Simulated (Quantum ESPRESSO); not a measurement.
# Ca2Si (Fm-3m): zone-centre phonons, part 2 of 4

Aim: the zone-centre modes of Ca2Si (Fm-3m).

Quantum ESPRESSO 7.5; DFT LDA, scalar-relativistic, plane waves, PseudoDojo norm-conserving pseudopotentials.

So far. Step 2 (A first look): A gap of 0.50 eV opens on this mesh, so the crystal is taken as an insulator; the start stands at -2.7 GPa. Step 4 (Self-consistent run for the response): The cell stands at -0.001 GPa, close enough for phonons.

**5. Linear response at Γ**

At q = 0 one unit cell holds all displacements; symmetry groups them into irreducible representations that are solved one by one. The response to a field gives ε∞ and the Born charges, which polar modes need.

The input, ph.in:

```
phonons
&inputph
   prefix = 'x'
   outdir = './tmp'
   fildyn = 'g.dyn'
   tr2_ph = 1.0d-18
   epsil = .true.
/
0.000000000000 0.000000000000 0.000000000000
```

Run with:

```console
$ OMP_NUM_THREADS=1 mpirun -n 4 ph.x -nk 4 -in ph.in > ph.out
```

The log of the run:

```text
[banners, grids, parts of the stress and lines that vanish by symmetry left out]
[banner, memory and clock lines left out]
Program PHONON v.7.5

     ./tmp/x.save/

     IMPORTANT: XC functional enforced from input :
     Exchange-correlation= PW
                           (   1   4   0   0   0   0   0)
     Any further DFT definition will be discarded
     Please, verify this is what you really want

     G-vector sticks info

     Reading collected, re-writing distributed wavefunctions in ./tmp/

     Number and degeneracy of irreps per q-point
       N         xq(1)         xq(2)         xq(3)   N irreps
       1   0.000000000   0.000000000   0.000000000       3
        3   3   3

     Calculation of q =    0.0000000   0.0000000   0.0000000

     phonons

     bravais-lattice index     =            2
     lattice parameter (alat)  =      13.2262  a.u.
     unit-cell volume          =     578.4238 (a.u.)^3
     number of atoms/cell      =            3
     number of atomic types    =            2
     kinetic-energy cut-off    =      79.0000  Ry
     charge density cut-off    =     316.0000  Ry
     convergence threshold     =      1.0E-18
     beta                      =       0.7000
     number of iterations used =            4
     Exchange-correlation= PW
                           (   1   4   0   0   0   0   0)

     celldm(1)=   13.22621  celldm(2)=    0.00000  celldm(3)=    0.00000
     celldm(4)=    0.00000  celldm(5)=    0.00000  celldm(6)=    0.00000

     crystal axes: (cart. coord. in units of alat)
               a(1) = ( -0.5000  0.0000  0.5000 )
               a(2) = (  0.0000  0.5000  0.5000 )
               a(3) = ( -0.5000  0.5000  0.0000 )

     reciprocal axes: (cart. coord. in units 2 pi/alat)
               b(1) = ( -1.0000 -1.0000  1.0000 )
               b(2) = (  1.0000  1.0000  1.0000 )
               b(3) = ( -1.0000  1.0000 -1.0000 )

     Atoms inside the unit cell:

     Cartesian axes

     site n.  atom      mass           positions (alat units)
        1  Ca     40.0780   tau(    1) = (   -0.25000    0.25000    0.25000  )
        2  Ca     40.0780   tau(    2) = (   -0.75000    0.75000    0.75000  )
        3  Si     28.0850   tau(    3) = (    0.00000    0.00000    0.00000  )

     Computing dynamical matrix for
                    q = (   0.0000000   0.0000000   0.0000000 )

     49 Sym.Ops. (with q -> -q+G )

     G cutoff = 1400.2259  (  55009 G-vectors)     FFT grid: ( 54, 54, 54)
     number of k points=    29
                       cart. coord. in units 2pi/alat
        k(    1) = (   0.0000000   0.0000000   0.0000000), wk =   0.0039062
        k(    2) = (  -0.1250000   0.1250000  -0.1250000), wk =   0.0312500
        k(    3) = (  -0.2500000   0.2500000  -0.2500000), wk =   0.0312500
        [... further k-points left out ...]

     PseudoPot. # 1 for Ca read from file:
     ./pseudo/Ca.upf
     Pseudo is Norm-conserving + core correction, Zval = 10.0
     Using radial grid of 1724 points,  6 beta functions with:
                l(1) =   0
                l(2) =   0
                l(3) =   1
                l(4) =   1
                l(5) =   2
                l(6) =   2

     PseudoPot. # 2 for Si read from file:
     ./pseudo/Si.upf
     Pseudo is Norm-conserving + core correction, Zval =  4.0
     Using radial grid of 1510 points,  6 beta functions with:
                l(1) =   0
                l(2) =   0
                l(3) =   1
                l(4) =   1
                l(5) =   2
                l(6) =   2

     Mode symmetry, O_h (m-3m)  point group:

     Electric field:
     Dielectric constant
     Born effective charges as d Force / d E

     Atomic displacements:
     There are    3 irreducible representations

     Representation     1      3 modes -  To be done

     Representation     2      3 modes -  To be done

     Representation     3      3 modes -  To be done

     Alpha used in Ewald sum =   2.8000

     Electric Fields Calculation

      iter #   1   av.it.:   8.5
      thresh= 1.000E-02 alpha_mix =  0.700 |ddv_scf|^2 =  5.014E-07

      iter #   2   av.it.:  15.6
      thresh= 7.081E-05 alpha_mix =  0.700 |ddv_scf|^2 =  1.530E-07

      iter #   3   av.it.:  15.2
      thresh= 3.912E-05 alpha_mix =  0.700 |ddv_scf|^2 =  3.231E-10

      iter #   4   av.it.:  16.3
      thresh= 1.798E-06 alpha_mix =  0.700 |ddv_scf|^2 =  2.105E-11

      iter #   5   av.it.:  16.4
      thresh= 4.588E-07 alpha_mix =  0.700 |ddv_scf|^2 =  7.672E-13

      iter #   6   av.it.:  16.2
      thresh= 8.759E-08 alpha_mix =  0.700 |ddv_scf|^2 =  9.663E-15

      iter #   7   av.it.:  16.3
      thresh= 9.830E-09 alpha_mix =  0.700 |ddv_scf|^2 =  1.110E-16

      iter #   8   av.it.:  16.5
      thresh= 1.054E-09 alpha_mix =  0.700 |ddv_scf|^2 =  5.793E-19

     End of electric fields calculation

          Dielectric constant in cartesian axis

          (      15.280396983      -0.000000000      -0.000000000 )
          (      -0.000000000      15.280396983      -0.000000000 )
          (      -0.000000000       0.000000000      15.280396983 )

          Effective charges (d Force / dE) in cartesian axis without acoustic sum rule applied (asr)

           atom    1  Ca    Mean Z*:        1.97221
      Ex  (        1.97221       -0.00000       -0.00000 )
      Ey  (       -0.00000        1.97221        0.00000 )
      Ez  (       -0.00000        0.00000        1.97221 )
           atom    2  Ca    Mean Z*:        1.97221
      Ex  (        1.97221       -0.00000        0.00000 )
      Ey  (       -0.00000        1.97221        0.00000 )
      Ez  (       -0.00000        0.00000        1.97221 )
           atom    3  Si    Mean Z*:       -3.96568
      Ex  (       -3.96568        0.00000        0.00000 )
      Ey  (        0.00000       -3.96568       -0.00000 )
      Ez  (        0.00000       -0.00000       -3.96568 )

          Effective charges Sum: Mean:       -0.02126
             -0.02126       -0.00000       -0.00000
             -0.00000       -0.02126        0.00000
             -0.00000        0.00000       -0.02126

          Effective charges (d Force / dE) in cartesian axis with asr applied:
           atom    1  Ca    Mean Z*:        1.97930
      E*x (        1.97930       -0.00000       -0.00000 )
      E*y (       -0.00000        1.97930        0.00000 )
      E*z (       -0.00000        0.00000        1.97930 )
           atom    2  Ca    Mean Z*:        1.97930
      E*x (        1.97930       -0.00000        0.00000 )
      E*y (        0.00000        1.97930        0.00000 )
      E*z (        0.00000        0.00000        1.97930 )
           atom    3  Si    Mean Z*:       -3.95859
      E*x (       -3.95859        0.00000        0.00000 )
      E*y (        0.00000       -3.95859       -0.00000 )
      E*z (        0.00000       -0.00000       -3.95859 )

     Representation #   1 modes #   1   2   3

     Self-consistent Calculation

      iter #   1   av.it.:   9.0
      thresh= 1.000E-02 alpha_mix =  0.700 |ddv_scf|^2 =  5.415E-07

      iter #   2   av.it.:  16.4
      thresh= 7.359E-05 alpha_mix =  0.700 |ddv_scf|^2 =  1.510E-07

      iter #   3   av.it.:  15.9
      thresh= 3.886E-05 alpha_mix =  0.700 |ddv_scf|^2 =  1.561E-10

      iter #   4   av.it.:  16.2
      thresh= 1.250E-06 alpha_mix =  0.700 |ddv_scf|^2 =  4.598E-12

      iter #   5   av.it.:  15.9
      thresh= 2.144E-07 alpha_mix =  0.700 |ddv_scf|^2 =  1.977E-14

      iter #   6   av.it.:  16.3
      thresh= 1.406E-08 alpha_mix =  0.700 |ddv_scf|^2 =  8.261E-17

[...]
End of self-consistent calculation

     Convergence has been achieved

     Representation #   2 modes #   4   5   6

     Self-consistent Calculation

[...]
End of self-consistent calculation

     Convergence has been achieved

     Representation #   3 modes #   7   8   9

     Self-consistent Calculation

[...]
iter #   2   av.it.:  16.7
      thresh= 5.279E-05 alpha_mix =  0.700 |ddv_scf|^2 =  6.030E-08

      iter #   3   av.it.:  16.4
      thresh= 2.456E-05 alpha_mix =  0.700 |ddv_scf|^2 =  7.830E-10

      iter #   4   av.it.:  15.9
      thresh= 2.798E-06 alpha_mix =  0.700 |ddv_scf|^2 =  3.159E-11

      iter #   5   av.it.:  16.6
      thresh= 5.621E-07 alpha_mix =  0.700 |ddv_scf|^2 =  4.197E-13

      iter #   6   av.it.:  16.3
      thresh= 6.478E-08 alpha_mix =  0.700 |ddv_scf|^2 =  2.846E-15

      iter #   7   av.it.:  16.4
      thresh= 5.335E-09 alpha_mix =  0.700 |ddv_scf|^2 =  2.115E-17

      iter #   8   av.it.:  16.5
      thresh= 4.599E-10 alpha_mix =  0.700 |ddv_scf|^2 =  5.701E-19

     End of self-consistent calculation

     Convergence has been achieved

     Number of q in the star =    1
     List of q in the star:
          1   0.000000000   0.000000000   0.000000000

          Dielectric constant in cartesian axis

          (      15.280396983      -0.000000000      -0.000000000 )
          (      -0.000000000      15.280396983      -0.000000000 )
          (      -0.000000000       0.000000000      15.280396983 )

          Effective charges (d Force / dE) in cartesian axis without acoustic sum rule applied (asr)

           atom    1  Ca    Mean Z*:        1.97221
      Ex  (        1.97221       -0.00000       -0.00000 )
      Ey  (       -0.00000        1.97221        0.00000 )
      Ez  (       -0.00000        0.00000        1.97221 )
           atom    2  Ca    Mean Z*:        1.97221
      Ex  (        1.97221       -0.00000        0.00000 )
      Ey  (       -0.00000        1.97221        0.00000 )
      Ez  (       -0.00000        0.00000        1.97221 )
           atom    3  Si    Mean Z*:       -3.96568
      Ex  (       -3.96568        0.00000        0.00000 )
      Ey  (        0.00000       -3.96568       -0.00000 )
      Ez  (        0.00000       -0.00000       -3.96568 )

          Effective charges Sum: Mean:       -0.02126
             -0.02126       -0.00000       -0.00000
             -0.00000       -0.02126        0.00000
             -0.00000        0.00000       -0.02126

          Effective charges (d Force / dE) in cartesian axis with asr applied:
           atom    1  Ca    Mean Z*:        1.97930
      E*x (        1.97930       -0.00000       -0.00000 )
      E*y (       -0.00000        1.97930        0.00000 )
      E*z (       -0.00000        0.00000        1.97930 )
           atom    2  Ca    Mean Z*:        1.97930
      E*x (        1.97930       -0.00000        0.00000 )
      E*y (        0.00000        1.97930        0.00000 )
      E*z (        0.00000        0.00000        1.97930 )
           atom    3  Si    Mean Z*:       -3.95859
      E*x (       -3.95859        0.00000        0.00000 )
      E*y (        0.00000       -3.95859       -0.00000 )
      E*z (        0.00000       -0.00000       -3.95859 )

     Diagonalizing the dynamical matrix

     q = (    0.000000000   0.000000000   0.000000000 )

 **************************************************************************
     freq (    1) =      -0.056377 [THz] =      -1.880532 [cm-1]
     freq (    2) =      -0.056377 [THz] =      -1.880532 [cm-1]
     freq (    3) =      -0.056377 [THz] =      -1.880532 [cm-1]
     freq (    4) =       5.858291 [THz] =     195.411539 [cm-1]
     freq (    5) =       5.858291 [THz] =     195.411539 [cm-1]
     freq (    6) =       5.858291 [THz] =     195.411539 [cm-1]
     freq (    7) =       6.847297 [THz] =     228.401230 [cm-1]
     freq (    8) =       6.847297 [THz] =     228.401230 [cm-1]
     freq (    9) =       6.847297 [THz] =     228.401230 [cm-1]
 **************************************************************************

     Mode symmetry, O_h (m-3m)  point group:

     freq (   1-   3) =         -1.9  [cm-1]   --> T_1u G_15  G_4- I
     freq (   4-   6) =        195.4  [cm-1]   --> T_2g G_25' G_5+ R
     freq (   7-   9) =        228.4  [cm-1]   --> T_1u G_15  G_4- I
```

Elapsed: 6.3 min, on 4 MPI ranks of Intel Xeon Platinum 8488C (Sapphire Rapids), shared host.

Read from the output:

```yaml
miss_of_the_charge_sum_rule: 0.02126 e
largest_acoustic_frequency_at_the_zone_centre_before_the_sum_rule: -1.88 cm⁻¹
highest_optical_zone_centre_mode_no_lo_to_term: 228.4 cm⁻¹
lowest_optical_zone_centre_mode: 195.4 cm⁻¹
mean_high_frequency_dielectric_constant: 15.28
largest_born_charge_in_size_third_of_the_trace: 3.966 e
```

Born charge (rows field, columns displacement), before the sum rule (e), principal values of the symmetric part by kind of site:

```
atom  atoms with these values    low  middle   high   mean
 Ca1                        2   1.97    1.97   1.97   1.97
 Si3                        1  -3.97   -3.97  -3.97  -3.97
```

In full for Ca1:

```
1.97 0.00 0.00
0.00 1.97 0.00
0.00 0.00 1.97
```

High-frequency dielectric tensor:

```
15.28  0.00  0.00
 0.00 15.28  0.00
 0.00  0.00 15.28
```

The acoustic modes at Γ come out as far as 1.9 cm⁻¹ from zero, where they should vanish, a small numerical error; the Born charges miss their sum rule by 0.021 e, which is fair.

**6. Zone-centre analysis**

A rigid shift of the crystal must cost nothing, but grids and finite bases break this; the acoustic sum rule is imposed before the matrix is diagonalised again. With Born charges the intensities follow, and the static dielectric tensor.

The input, dynmat.in:

```
&input
   fildyn = 'g.dyn'
   asr = 'simple'
   fileig = 'dynmat.eig'
   lperm = .true.
/
```

Run with:

```console
$ dynmat.x -in dynmat.in > dynmat.out
```

The log of the run:

```text
[banner, memory and clock lines left out]
Program DYNMAT v.7.5

     Reading Dynamical Matrix from file g.dyn
     ...Force constants read
     ...epsilon and Z* read
     A direction for q was not specified:TO-LO splitting will be absent

     Polarizability (A^3 units)
     multiply by 0.173607 for Clausius-Mossotti correction
        97.404710   -0.000000   -0.000000
        -0.000000   97.404710    0.000000
        -0.000000   -0.000000   97.404710

     IR activities are in (D/A)^2/amu units

# mode   [cm-1]    [THz]      IR
    1     -0.00   -0.0000    0.0000
    2      0.00    0.0000    0.0000
    3      0.00    0.0000    0.0000
    4    195.43    5.8588    0.0000
    5    195.43    5.8588    0.0000
    6    195.43    5.8588    0.0000
    7    228.40    6.8471   17.3833
    8    228.40    6.8471   17.3833
    9    228.40    6.8471   17.3833

Electronic dielectric permittivity tensor (relative, adimensional)
        15.280397   -0.000000   -0.000000
        -0.000000   15.280397    0.000000
        -0.000000   -0.000000   15.280397

 ... with zone-center polar mode contributions
        23.572441    0.000000   -0.000000
         0.000000   23.572441    0.000000
        -0.000000    0.000000   23.572441

[end of the log left out, with the tail of the file of modes that dynmat.x writes under the same name]
```

Wall time 0.67 s (1 thread).

This step gave:

```
mean static dielectric constant : 23.57
```

Unit eigenvectors of the mass-weighted matrix after the sum rule; no LO-TO term. Modes at Γ, with each element's share of the kinetic energy:

```
mode  frequency (cm⁻¹)  symmetry  Ca %  Si %
   1               0.0  acoustic    74    26
   2               0.0  acoustic    74    26
   3               0.0  acoustic    74    26
   4             195.4       T2g   100     0
   5             195.4       T2g   100     0
   6             195.4       T2g   100     0
   7             228.4       T1u    26    74
   8             228.4       T1u    26    74
   9             228.4       T1u    26    74
```

Displacements in mode 4 (195.4 cm⁻¹), the largest set to 1:
```
Ca1  0.12  0.13  1.00
Ca2 -0.12 -0.13 -1.00
Si3  0.00  0.00  0.00
```

Displacements in mode 9 (228.4 cm⁻¹), the largest set to 1:
```
Ca1  0.01 -0.05 -0.35
Ca2  0.01 -0.05 -0.35
Si3 -0.03  0.13  1.00
```

Degenerate modes summed, no LO-TO term. Lines of the infrared spectrum (strongest = 100):

```
position (cm⁻¹)  lines merged  label  IR intensity, relative
            195             3    T2g                     0.0
            228             3    T1u                     100
```

Static dielectric tensor (ions relaxed, fixed cell):

```
23.57  0.00  0.00
 0.00 23.57  0.00
 0.00  0.00 23.57
```

The rule moves no optical mode by more than 0.1 cm⁻¹.

**7. The LO-TO splitting (1 0 0)**

A longitudinal polar mode sets up a macroscopic field that stiffens it; the term hangs on the direction from which q goes to zero.

The input, dynmat.in:

```
&input
   fildyn = 'g.dyn'
   asr = 'simple'
   fileig = 'dynmat.eig'
   q(1) = 1.0
   q(2) = 0.0
   q(3) = 0.0
/
```

Run with:

```console
$ dynmat.x -in dynmat.in > dynmat.out
```

The log of the run:

```text
[banner, memory and clock lines left out]
Program DYNMAT v.7.5

     Reading Dynamical Matrix from file g.dyn
     ...Force constants read
     ...epsilon and Z* read

     Polarizability (A^3 units)
     multiply by 0.173607 for Clausius-Mossotti correction
        97.404710   -0.000000   -0.000000
        -0.000000   97.404710    0.000000
        -0.000000   -0.000000   97.404710

     IR activities are in (D/A)^2/amu units

# mode   [cm-1]    [THz]      IR
    1     -0.00   -0.0000    0.0000
    2     -0.00   -0.0000    0.0000
    3      0.00    0.0000    0.0000
    4    195.43    5.8588    0.0000
    5    195.43    5.8588    0.0000
    6    195.43    5.8588    0.0000
    7    228.40    6.8471   17.3833
    8    228.40    6.8471   17.3833
    9    283.68    8.5044   17.3833

[end of the log left out, with the tail of the file of modes that dynmat.x writes under the same name]
```

The job ended after 0.62 s (1 thread).

Read from the output:

```yaml
highest_mode_moved_by_the_lo_to_term: 283.7 cm⁻¹
```

Zone-centre frequencies as printed; negative means imaginary. Modes:

```
mode  frequency (cm⁻¹)
   1                 0
   2                 0
   3                 0
   4             195.4
   5             195.4
   6             195.4
   7             228.4
   8             228.4
   9             283.7
```

The field moves one mode, from 228 to 284 cm⁻¹; the others stay.

**8. Self-consistent run for the response, volume × 0.94**

Bonds stiffen under compression, so frequencies follow the volume; the atoms are not relaxed anew.

The input, scf.in:

```
&control
   calculation = 'scf'
   prefix = 'x'
   outdir = './tmp'
   pseudo_dir = './pseudo'
   tprnfor = .true.
   tstress = .true.
/
&system
   ibrav = 2
   celldm(1) = 12.95621054
   nat = 3
   ntyp = 2
   ecutwfc = 79.0
   occupations = 'fixed'
   nbnd = 14
/
&electrons
   conv_thr = 1.0d-12
   mixing_beta = 0.7
   electron_maxstep = 100
/
ATOMIC_SPECIES
 Ca     40.0780  Ca.upf
 Si     28.0850  Si.upf
ATOMIC_POSITIONS crystal
 Ca     0.250000000   0.250000000   0.250000000
 Ca     0.750000000   0.750000000   0.750000000
 Si     0.000000000   0.000000000   0.000000000
K_POINTS automatic
 8 8 8 0 0 0
```

Run with:

```console
$ OMP_NUM_THREADS=1 mpirun -n 4 pw.x -nk 4 -in scf.in > scf.out
```

The log of the run:

```text
[banners, grids, parts of the stress and lines that vanish by symmetry left out]
[banner, memory and clock lines left out]
Program PWSCF v.7.5

[...]
kinetic-energy cutoff     =      79.0000  Ry
     charge density cutoff     =     316.0000  Ry
     scf convergence threshold =      1.0E-12
[...]
Exchange-correlation= SLA  PW   NOGX NOGC
                           (   1   4   0   0   0   0   0)
[...]
48 Sym. Ops., with inversion, found
[...]
number of k points=    29
[...]
c_bands:  1 eigenvalues not converged
[...]
End of self-consistent calculation
[...]
highest occupied, lowest unoccupied level (ev):     6.1161    6.4091
!    total energy              =    -163.32575537 Ry
[...]
convergence has been achieved in  16 iterations
[...]
atom    1 type  1   force =     0.00000000    0.00000000    0.00000000
     atom    2 type  1   force =     0.00000000    0.00000000    0.00000000
     atom    3 type  2   force =    -0.00000000   -0.00000000    0.00000000
     Total force =     0.000000     Total SCF correction =     0.000000
[...]
total   stress  (Ry/bohr**3)                   (kbar)     P=       29.15
[...]
XML data file, charge density, pseudopotentials, collected wavefunctions
```

The job ended after 19 s (4 MPI ranks).

Read from the output:

- volume per atom: 26.86 Å³
- pressure: 2.915 GPa
- gap on the k-mesh: 0.2930 eV

(Part 2 of 4 ends here.)

[Host names and launcher messages were left out of these logs when they were recorded.]

[Logs are printed without paths, hosts, clocks, repeated set-up lines and the standing remarks that a program may print on its own settings, such as how far it seeks lower states.]

[Hosts, paths, dates, database ids (printed as entryN), source tags and the programs' standing remarks are cut or masked in the printed files.]
